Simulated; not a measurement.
# La on Ag(111): change of the work function

How does La on the fcc site change the work function of Ag(111) as the layer fills?

Program: an electronic-structure code. Level of theory: plane-wave DFT, PBE, built-in PAW. Results are calculated unless marked as measured.

## (1) The structure

The cell holds 4 atoms: 4 Ag. Cell: a = 2.892 Å, b = 2.892 Å, c = 25.084 Å, α = 90.0°, β = 90.0°, γ = 60.0°. Vacuum lies along c.

## (2) The clean slab

The bare slab comes first, as the zero from which every change is counted. The two lowest layers are held at bulk places and the upper ones relax. The dipole correction removes the false field that a one-sided slab makes across the periodic vacuum, so each face gets a flat vacuum level of its own.

input.yaml reads:

```yaml
crystal:
  lattice:
    - [2.8920667351, 0.0, 0.0]
    - [1.4460333675, 2.504603262, 0.0]
    - [0.0, 0.0, 25.084087803]
  atoms:
    - { symbol: Ag, position: [0.0, 0.0, 0.3587931947] }
    - { symbol: Ag, position: [0.3333333333, 0.3333333333, 0.4529310649] }
    - { symbol: Ag, position: [0.6666666667, 0.6666666667, 0.5470689351] }
    - { symbol: Ag, position: [0.0, 0.0, 0.6412068053] }
kpoints:
  mp_grid: { grid: [12, 12, 1] }
hamiltonian:
  xc: pbe
scf:
  occupations: { method: fermi_dirac, width: 0.1 }
  convergence: { dr2_threshold: 1.0e-08 }
efield:
  axis: 3
  dipole_correction: true
  ramp_position: 0.97
  ramp_width: 0.06
relax:
  f_tol: 0.02
  max_steps: 60
  constraints: [{ sites: [0, 1] }]
output:
  write_potential: true
  write_density: true
  volumetric_format: npy
```

Command:

```
dft run input.yaml --threads 4 --pin off --max-ram 16384MiB --backend cpu --events-out ev --progress --plain --runs-dir out
```

Numbers of over 12 decimals in the logs are rounded to 6 here.

The program printed:

```text
Engine: dft, aarch64-unknown-linux-gnu
Pseudopotentials: kind: paw
Pseudopotential: Ag, paw, valence charge 19, recommended cutoff 420 eV (normal), Ag.paw
Functional definition: PBE
  parameter kappa = 0.804
  parameter beta = 0.066725
  exchange = pbe_x(kappa = kappa, mu = beta*pi^2/3)
  correlation = pbe_c(beta = beta)
Crystal: 4 atoms, lattice volume = 181.696 Å³
Basis set: ecut = 420 eV, 3551 PW (Γ), exchange–correlation on 40×40×360 points (8 copies of the dense FFT grid, shifted against one another)
Bands: 46, of which v1, the nominal top of the filled ones, is band 38 counted from 1 (37 counted from 0)
Symmetry: 6 space group operations
k-points: 19 of 144 (time reversal used)
Non-local potential: Ag, projectors of the file, l = 0: 3, l = 1: 2, l = 2: 2, l = 3: 1
PAW form: soft (Blöchl's): semilocal exchange-correlation on the pseudo side does not see the compensation charge
PAW one-centre angular grid: Ag, 590 points (default); XC on 64 Gauss nodes
Initial density: superposition of atomic densities (neutral atoms: chi_scale 0, normalization atom), corrected by the library's trained network
Initial wavefunctions: pseudopotential atomic-orbital guess
Functional: x = pbe(κ = 0.804, μ = 0.219515), c = pbe(β = 0.066725)
SCF iter   1: F=—  HF=-30361.536039 eV  |F-HF|=—  |Δ(HF+E_count)|=         —  Δρ=1.43e-3  dr2=2.13e-2  ethr=1.77e-3  p=0.000 e·Å  D=4.57e-14 V/Å  ΔV_dip=-0.00 eV  dr2_dipole=1.51e-9  V_vac-E_F(+/−)=4.39/4.39 eV  ⟨swp⟩=7.4  Hψ=3672  notcnv=0  defer=12
efield: sawtooth ramp at fractional position 0.9700 (set: `efield.ramp_position`, or a place that a band, a saddle search or an elastic batch's reference lends), width 0.0600; the density the first Hamiltonian is built on has a dipole p = 0.000 e·Å; the dipole correction subtracts the counter field D = 4.57e-14 V/Å, which shifts the + side's vacuum level by -0.00 eV against the − side's; the planar-averaged density in the ramp window peaks in size at 3.3e-6 e/Å³
preconditioner: auto → LDOS  [metal: Δε(μ)=0.132 eV  Ē_g=9.346 eV  σ=0.100 eV  W_gap=0.32  n_scr=18 (ndim 8)  ℏωp=18.3 eV  f_vac=0.583  D(μ)=0.82/eV (n_scr^D=6)  β→1.0]
SCF iter   2: F=—  HF=-30361.540494 eV  |F-HF|=—  |Δ(HF+E_count)|=   4.46e-3  Δρ=1.71e-3  dr2=1.09e-2  ethr=2.80e-5  p=-0.000 e·Å  D=-9.70e-6 V/Å  ΔV_dip=0.00 eV  dr2_dipole=2.60e-10  V_vac-E_F(+/−)=4.43/4.43 eV  ⟨swp⟩=2.2  Hψ=1740  notcnv=0  defer=25
SCF iter   3: F=—  HF=-30361.538916 eV  |F-HF|=—  |Δ(HF+E_count)|=   1.58e-3  Δρ=5.15e-4  dr2=3.95e-4  ethr=1.43e-5  p=-0.000 e·Å  D=-2.40e-6 V/Å  ΔV_dip=0.00 eV  dr2_dipole=6.36e-10  V_vac-E_F(+/−)=4.45/4.45 eV  ⟨swp⟩=2.0  Hψ=1312  notcnv=0  defer=25
SCF iter   4: F=—  HF=-30361.538833 eV  |F-HF|=—  |Δ(HF+E_count)|=   8.26e-5  Δρ=7.08e-5  dr2=1.22e-5  ethr=5.20e-7  p=-0.000 e·Å  D=-1.66e-6 V/Å  ΔV_dip=0.00 eV  dr2_dipole=2.09e-10  V_vac-E_F(+/−)=4.45/4.45 eV  ⟨swp⟩=3.2  Hψ=1672  notcnv=0  defer=25
SCF iter   5: F=—  HF=-30361.538818 eV  |F-HF|=—  |Δ(HF+E_count)|=   1.50e-5  Δρ=2.65e-5  dr2=1.77e-6  ethr=1.60e-8  p=-0.000 e·Å  D=-4.26e-8 V/Å  ΔV_dip=0.00 eV  dr2_dipole=2.43e-12  V_vac-E_F(+/−)=4.45/4.45 eV  ⟨swp⟩=2.6  Hψ=1527  notcnv=0  defer=25
SCF iter   6: F=—  HF=-30361.538866 eV  |F-HF|=—  |Δ(HF+E_count)|=   4.84e-5  Δρ=9.20e-6  dr2=1.40e-7  ethr=2.33e-9  p=0.000 e·Å  D=9.11e-8 V/Å  ΔV_dip=-0.00 eV  dr2_dipole=3.10e-13  V_vac-E_F(+/−)=4.46/4.46 eV  ⟨swp⟩=2.1  Hψ=1220  notcnv=0  defer=25
SCF iter   7: F=—  HF=-30361.538866 eV  |F-HF|=—  |Δ(HF+E_count)|=   3.56e-8  Δρ=3.14e-6  dr2=2.09e-8  ethr=1.84e-10  p=0.000 e·Å  D=3.63e-8 V/Å  ΔV_dip=-0.00 eV  dr2_dipole=4.86e-13  V_vac-E_F(+/−)=4.46/4.46 eV  ⟨swp⟩=2.4  Hψ=1593  notcnv=0  defer=25
SCF iter   8: F=-30361.538866 eV  HF=-30361.538866 eV  |F-HF|=2.70e-9  |Δ(HF+E_count)|=   5.37e-9  Δρ=6.78e-7  dr2=5.63e-10  ethr=1.32e-11  p=-0.000 e·Å  D=-3.59e-9 V/Å  ΔV_dip=0.00 eV  dr2_dipole=3.26e-14  V_vac-E_F(+/−)=4.46/4.46 eV  ⟨swp⟩=8.7  Hψ=5215  notcnv=0
SCF 1 converged in 8 iterations: F = -30361.538866 eV  dr2 = 5.63e-10
  greatest PAW one-centre occupation: 1.000 electrons in one spin orbital (limit 2), on the Ag atom at site 1 (counted from 0), in its partial waves of l = 0
relax step   1: F+E_penalty+E_count = -30361.53886649 eV  Δ(F+E_penalty+E_count) = +0.000e0 eV  max|allowed force component| = 1.394e-1 eV/Å  Δτ_max = 0.0000 Å  (8 SCF iters, accepted)
Initial density: handed on by an earlier stage of this run
Initial wavefunctions: those handed on with the density
iter 1 solved again at ethr=1.65e-5 eV; its pass at ethr=3.10e-3 eV (dr2=1.25e-2 eV) is discarded
SCF iter   1: F=—  HF=-30361.545693 eV  |F-HF|=—  |Δ(HF+E_count)|=         —  Δρ=2.56e-3  dr2=1.12e-2  ethr=1.65e-5  p=-0.000 e·Å  D=-2.39e-8 V/Å  ΔV_dip=0.00 eV  dr2_dipole=8.08e-5  V_vac-E_F(+/−)=4.45/4.45 eV  ⟨swp⟩=2.0  Hψ=3443  notcnv=0  defer=33
efield: sawtooth ramp at fractional position 0.9700 (set: `efield.ramp_position`, or a place that a band, a saddle search or an elastic batch's reference lends), width 0.0600; the density the first Hamiltonian is built on has a dipole p = -0.000 e·Å; the dipole correction subtracts the counter field D = -2.39e-8 V/Å, which shifts the + side's vacuum level by +0.00 eV against the − side's; the planar-averaged density in the ramp window peaks in size at 6.5e-7 e/Å³
preconditioner: auto → LDOS  [metal: Δε(μ)=0.209 eV  Ē_g=9.267 eV  σ=0.100 eV  W_gap=0.48  n_scr=18 (ndim 8)  ℏωp=18.3 eV  f_vac=0.579  D(μ)=0.92/eV (n_scr^D=6)  β→1.0]
SCF iter   2: F=—  HF=-30361.545710 eV  |F-HF|=—  |Δ(HF+E_count)|=   1.70e-5  Δρ=2.20e-3  dr2=1.62e-2  ethr=1.47e-5  p=0.001 e·Å  D=1.26e-3 V/Å  ΔV_dip=-0.03 eV  dr2_dipole=1.53e-3  V_vac-E_F(+/−)=4.40/4.43 eV  ⟨swp⟩=2.1  Hψ=1485  notcnv=0  defer=33
SCF iter   3: F=—  HF=-30361.542220 eV  |F-HF|=—  |Δ(HF+E_count)|=   3.49e-3  Δρ=4.16e-4  dr2=3.20e-4  ethr=1.47e-5  p=-0.002 e·Å  D=-1.87e-3 V/Å  ΔV_dip=0.05 eV  dr2_dipole=4.02e-5  V_vac-E_F(+/−)=4.49/4.44 eV  ⟨swp⟩=2.0  Hψ=1399  notcnv=0  defer=33
SCF iter   4: F=—  HF=-30361.542196 eV  |F-HF|=—  |Δ(HF+E_count)|=   2.40e-5  Δρ=2.30e-4  dr2=1.11e-4  ethr=4.21e-7  p=-0.001 e·Å  D=-1.01e-3 V/Å  ΔV_dip=0.03 eV  dr2_dipole=2.24e-7  V_vac-E_F(+/−)=4.47/4.44 eV  ⟨swp⟩=2.2  Hψ=1528  notcnv=0  defer=33
SCF iter   5: F=—  HF=-30361.542168 eV  |F-HF|=—  |Δ(HF+E_count)|=   2.84e-5  Δρ=3.25e-5  dr2=3.43e-6  ethr=1.46e-7  p=-0.001 e·Å  D=-1.14e-3 V/Å  ΔV_dip=0.03 eV  dr2_dipole=7.57e-7  V_vac-E_F(+/−)=4.47/4.44 eV  ⟨swp⟩=2.0  Hψ=1327  notcnv=0  defer=33
SCF iter   6: F=—  HF=-30361.542212 eV  |F-HF|=—  |Δ(HF+E_count)|=   4.44e-5  Δρ=1.26e-5  dr2=3.00e-7  ethr=4.51e-9  p=-0.001 e·Å  D=-1.17e-3 V/Å  ΔV_dip=0.03 eV  dr2_dipole=8.95e-9  V_vac-E_F(+/−)=4.47/4.44 eV  ⟨swp⟩=2.0  Hψ=1297  notcnv=0  defer=33
SCF iter   7: F=—  HF=-30361.542212 eV  |F-HF|=—  |Δ(HF+E_count)|=   9.42e-8  Δρ=3.85e-6  dr2=3.53e-8  ethr=3.94e-10  p=-0.001 e·Å  D=-1.17e-3 V/Å  ΔV_dip=0.03 eV  dr2_dipole=3.57e-12  V_vac-E_F(+/−)=4.47/4.44 eV  ⟨swp⟩=2.0  Hψ=1501  notcnv=0  defer=33
SCF iter   8: F=-30361.542212 eV  HF=-30361.542212 eV  |F-HF|=3.05e-9  |Δ(HF+E_count)|=   2.53e-8  Δρ=8.96e-7  dr2=1.20e-9  ethr=1.32e-11  p=-0.001 e·Å  D=-1.16e-3 V/Å  ΔV_dip=0.03 eV  dr2_dipole=2.29e-11  V_vac-E_F(+/−)=4.47/4.44 eV  ⟨swp⟩=9.0  Hψ=5321  notcnv=0
SCF 2 converged in 8 iterations: F = -30361.542212 eV  dr2 = 1.20e-9
relax step   2: F+E_penalty+E_count = -30361.54221216 eV  Δ(F+E_penalty+E_count) = -3.346e-3 eV  max|allowed force component| = 5.879e-2 eV/Å  Δτ_max = 0.1208 Å  (8 SCF iters, accepted)
SCF iter   1: F=—  HF=-30361.543977 eV  |F-HF|=—  |Δ(HF+E_count)|=         —  Δρ=9.71e-4  dr2=1.77e-3  ethr=2.01e-5  p=-0.001 e·Å  D=-1.16e-3 V/Å  ΔV_dip=0.03 eV  dr2_dipole=5.25e-5  V_vac-E_F(+/−)=4.48/4.45 eV  ⟨swp⟩=3.8  Hψ=2048  notcnv=0  defer=33
efield: sawtooth ramp at fractional position 0.9700 (set: `efield.ramp_position`, or a place that a band, a saddle search or an elastic batch's reference lends), width 0.0600; the density the first Hamiltonian is built on has a dipole p = -0.001 e·Å; the dipole correction subtracts the counter field D = -1.16e-3 V/Å, which shifts the + side's vacuum level by +0.03 eV against the − side's; the planar-averaged density in the ramp window peaks in size at 7.8e-7 e/Å³
preconditioner: auto → LDOS  [metal: Δε(μ)=0.206 eV  Ē_g=9.288 eV  σ=0.100 eV  W_gap=0.47  n_scr=18 (ndim 8)  ℏωp=18.3 eV  f_vac=0.581  D(μ)=0.89/eV (n_scr^D=6)  β→1.0]
SCF iter   2: F=—  HF=-30361.544031 eV  |F-HF|=—  |Δ(HF+E_count)|=   5.33e-5  Δρ=9.28e-4  dr2=2.53e-3  ethr=2.33e-6  p=-0.002 e·Å  D=-1.70e-3 V/Å  ΔV_dip=0.04 eV  dr2_dipole=3.84e-5  V_vac-E_F(+/−)=4.50/4.46 eV  ⟨swp⟩=2.7  Hψ=1897  notcnv=0  defer=33
SCF iter   3: F=—  HF=-30361.543457 eV  |F-HF|=—  |Δ(HF+E_count)|=   5.73e-4  Δρ=1.90e-4  dr2=6.10e-5  ethr=2.33e-6  p=-0.001 e·Å  D=-6.14e-4 V/Å  ΔV_dip=0.02 eV  dr2_dipole=4.87e-6  V_vac-E_F(+/−)=4.47/4.45 eV  ⟨swp⟩=2.0  Hψ=1396  notcnv=0  defer=33
SCF iter   4: F=—  HF=-30361.543444 eV  |F-HF|=—  |Δ(HF+E_count)|=   1.35e-5  Δρ=8.92e-5  dr2=1.40e-5  ethr=8.03e-8  p=-0.001 e·Å  D=-8.67e-4 V/Å  ΔV_dip=0.02 eV  dr2_dipole=8.57e-9  V_vac-E_F(+/−)=4.47/4.45 eV  ⟨swp⟩=2.5  Hψ=1546  notcnv=0  defer=33
SCF iter   5: F=—  HF=-30361.543441 eV  |F-HF|=—  |Δ(HF+E_count)|=   2.96e-6  Δρ=1.46e-5  dr2=9.74e-7  ethr=1.84e-8  p=-0.001 e·Å  D=-8.27e-4 V/Å  ΔV_dip=0.02 eV  dr2_dipole=2.55e-7  V_vac-E_F(+/−)=4.47/4.45 eV  ⟨swp⟩=2.0  Hψ=1332  notcnv=0  defer=33
SCF iter   6: F=—  HF=-30361.543462 eV  |F-HF|=—  |Δ(HF+E_count)|=   2.13e-5  Δρ=4.76e-6  dr2=6.36e-8  ethr=1.28e-9  p=-0.001 e·Å  D=-8.00e-4 V/Å  ΔV_dip=0.02 eV  dr2_dipole=9.83e-9  V_vac-E_F(+/−)=4.47/4.45 eV  ⟨swp⟩=2.0  Hψ=1200  notcnv=0  defer=33
SCF iter   7: F=—  HF=-30361.543462 eV  |F-HF|=—  |Δ(HF+E_count)|=   2.79e-8  Δρ=1.89e-6  dr2=1.05e-8  ethr=1.32e-11  p=-0.001 e·Å  D=-7.97e-4 V/Å  ΔV_dip=0.02 eV  dr2_dipole=1.56e-11  V_vac-E_F(+/−)=4.47/4.45 eV  ⟨swp⟩=9.1  Hψ=5612  notcnv=0
SCF iter   8: F=-30361.543462 eV  HF=-30361.543462 eV  |F-HF|=1.14e-9  |Δ(HF+E_count)|=   4.16e-9  Δρ=4.66e-7  dr2=2.72e-10  ethr=1.32e-11  p=-0.001 e·Å  D=-7.96e-4 V/Å  ΔV_dip=0.02 eV  dr2_dipole=1.28e-13  V_vac-E_F(+/−)=4.47/4.45 eV  ⟨swp⟩=8.2  Hψ=5047  notcnv=0
SCF 3 converged in 8 iterations: F = -30361.543462 eV  dr2 = 2.72e-10
relax step   3: F+E_penalty+E_count = -30361.54346218 eV  Δ(F+E_penalty+E_count) = -1.250e-3 eV  max|allowed force component| = 3.526e-3 eV/Å  Δτ_max = 0.0437 Å  (8 SCF iters, accepted)
NSCF: frozen V_eff on 19 k-points
the band table was solved once a step of the walk had ended and its energy, with any forces and stress, was formed, with the checks that follow a solve (4634 applications of the Hamiltonian). They found nothing against the state; the energy, forces and stress were not computed again (output.eigenvalues in the input reference)
SCF converged after 8 iterations
Free energy (F): -30361.543462 eV
Harris-Foulkes:  -30361.543462 eV  (|F-HF|=1.14e-9)
Internal energy: -30361.511446 eV  (E = F + TS)
E sigma→0 (E₀):  -30361.527454 eV
Entropy (-TS):   -0.032016 eV (-8.004 meV/atom)
Fermi energy:    3.774940 eV
Dipole field:    D = -0.000797 V/Å  (p = -0.000800 e·Å, saw-weighted, corrected)
Work function:   Φ+ = 4.4694 eV   Φ− = 4.4494 eV
Levels:          The Fermi level and band energies are counted from a zero that moves with the ramp; work functions are not
--- Per-component energies (eV) ---
  E_band       = -1960.547772
  E_kinetic    = 2109.099074
  E_local      = -128020.276721  (includes V_loc(G=0)·N_el)
  E_nonlocal   = 320.756909
  E_hartree    = 63107.808712
  E_xc         = -738.272181
  E_vxc        = -937.843934  (∫ρ·V_xc dr)
  E_paw        = -15609.056264  (= ΣΔE_a)
  E_vpaw       = -1647.903651  (= ΣTr[D̂ρ^β])
  E_aug_tail   = 0.001306  (compensation charges beyond the density's cutoff)
  E_efield     = 0.000000  (sawtooth field / dipole correction)
  E_vefield    = 0.001582  (∫n·V_field dr)
  E_ewald      = 48468.427718
  E_smearing   = -0.032016  (= −TS)
  E_closure    = -0.000000  (closes the sum)
  Σ components = -30361.543462   (vs F -30361.543462, Δ=0.00e0)
--- Forces (eV/Å), atoms counted from 1 ---
  atom   1  Ag    -0.00000000     0.00000000    -0.13252267
  atom   2  Ag     0.00000000    -0.00000000     0.12981901
  atom   3  Ag    -0.00000000    -0.00000000     0.00352623
  atom   4  Ag    -0.00000000     0.00000000    -0.00082127
  max |Σ_I F_I| component: 1.31e-6 eV/Å
--- Band table (eV; the first three rows and the last of 19) ---
  k-point 0: bands = [... 34 lower, 0.3804, 0.4880, 0.4880, 0.7234, 0.7234, 2.7357, 3.9494, 7.7601, ... 4 higher]
  k-point 1: bands = [... 34 lower, 0.3192, 0.4035, 0.4876, 0.7293, 1.0045, 3.0032, 4.3438, 7.8970, ... 4 higher]
  k-point 2: bands = [... 34 lower, 0.1786, 0.4121, 0.4831, 0.7430, 1.5725, 3.6517, 5.3129, 8.3086, ... 4 higher]
  k-point 18: bands = [... 34 lower, 0.6631, 0.6714, 7.1502, 7.3285, 7.3357, 8.0731, 8.0825, 8.4313, ... 4 higher]
--- Relaxed structure (3 steps of the walk, 3 accepted, 0 SCFs on fresh bases) ---
  F+E_penalty+E_count = -30361.54346218 eV   max|allowed force component| = 3.526e-3 eV/Å
  atoms:
    - { symbol: Ag, position: [0.0, 0.0, 0.3587931947] }
    - { symbol: Ag, position: [0.333333, 0.333333, 0.452931] }
    - { symbol: Ag, position: [0.666667, 0.666667, 0.548158] }
    - { symbol: Ag, position: [2.5445411143007138e-18, -1.1400014308197316e-18, 0.644283] }
```

Wall time 12 s (4 threads of Arm Neoverse V1, shared host); peak memory 0.51 GiB.

Relaxation path:

```csv
step,energy less that of the first step (eV),largest force component (eV/Å)
1,0.0000,0.1394
2,-0.0033,0.0588
3,-0.0046,0.0035
```

The run keeps the 6 symmetry operations that it works with, so distortions that break them were not tested.

The atoms that moved most (Å):

```
atom     dx     dy     dz  length
 Ag4  0.000  0.000  0.077   0.077
 Ag3  0.000  0.000  0.027   0.027
```

The relaxed structure:

```cif
data_structure
_symmetry_space_group_name_H-M 'P 1'
_symmetry_Int_Tables_number 1
_cell_length_a 2.8921
_cell_length_b 2.8921
_cell_length_c 25.0841
_cell_angle_alpha 90.000
_cell_angle_beta 90.000
_cell_angle_gamma 60.000
_cell_volume 181.70
loop_
_atom_site_label
_atom_site_type_symbol
_atom_site_fract_x
_atom_site_fract_y
_atom_site_fract_z
_atom_site_occupancy
Ag1 Ag 0.00000 0.00000 0.35879 1
Ag2 Ag 0.33333 0.33333 0.45293 1
Ag3 Ag 0.66667 0.66667 0.54816 1
Ag4 Ag 0.00000 0.00000 0.64428 1
```

Numbers from this step:

* energy at zero smearing: -30361.5275 eV
* work function, upper face: 4.469 eV
* dipole along the normal: -8.00e-4 e·Å

Running mean over 2.361 Å of the planar mean; the ramp of the sawtooth is left out. The electron's electrostatic potential energy less the Fermi level by z:

| z (Å) | electron's electrostatic potential energy less the Fermi level (eV) |
| --- | --- |
| 4 | 4.45 |
| 5 | 4.44 |
| 6 | 4.38 |
| 7 | 3.48 |
| 8 | -2.25 |
| 9 | -5.85 |
| 10 | -6.03 |
| 11 | -6.05 |
| 12 | -5.92 |
| 13 | -5.89 |
| 14 | -5.97 |
| 15 | -5.68 |
| 16 | -5.86 |
| 17 | -3.28 |
| 18 | 2.97 |
| 19 | 4.36 |
| 20 | 4.46 |
| 21 | 4.47 |
| 22 | 4.47 |

The relaxation took 3 steps and lowered the energy by 0.0046 eV; the largest force on the free atoms ends at 0.0035 eV/Å.

The work function of the upper face is 4.47 eV.

(Part 1 of 3 ends here.)

[Logs are printed without paths, hosts, clocks, repeated set-up lines and the standing remarks that a program may print on its own settings, such as how far it seeks lower states.]

[Hosts, paths, dates, database ids (printed as entryN), source tags and the programs' standing remarks are cut or masked in the printed files.]

[Maps of the electrostatic potential energy from the program leave out the sawtooth potential of an applied field or a dipole correction, so their vacuum need not be flat; planar profiles and work functions include it.]
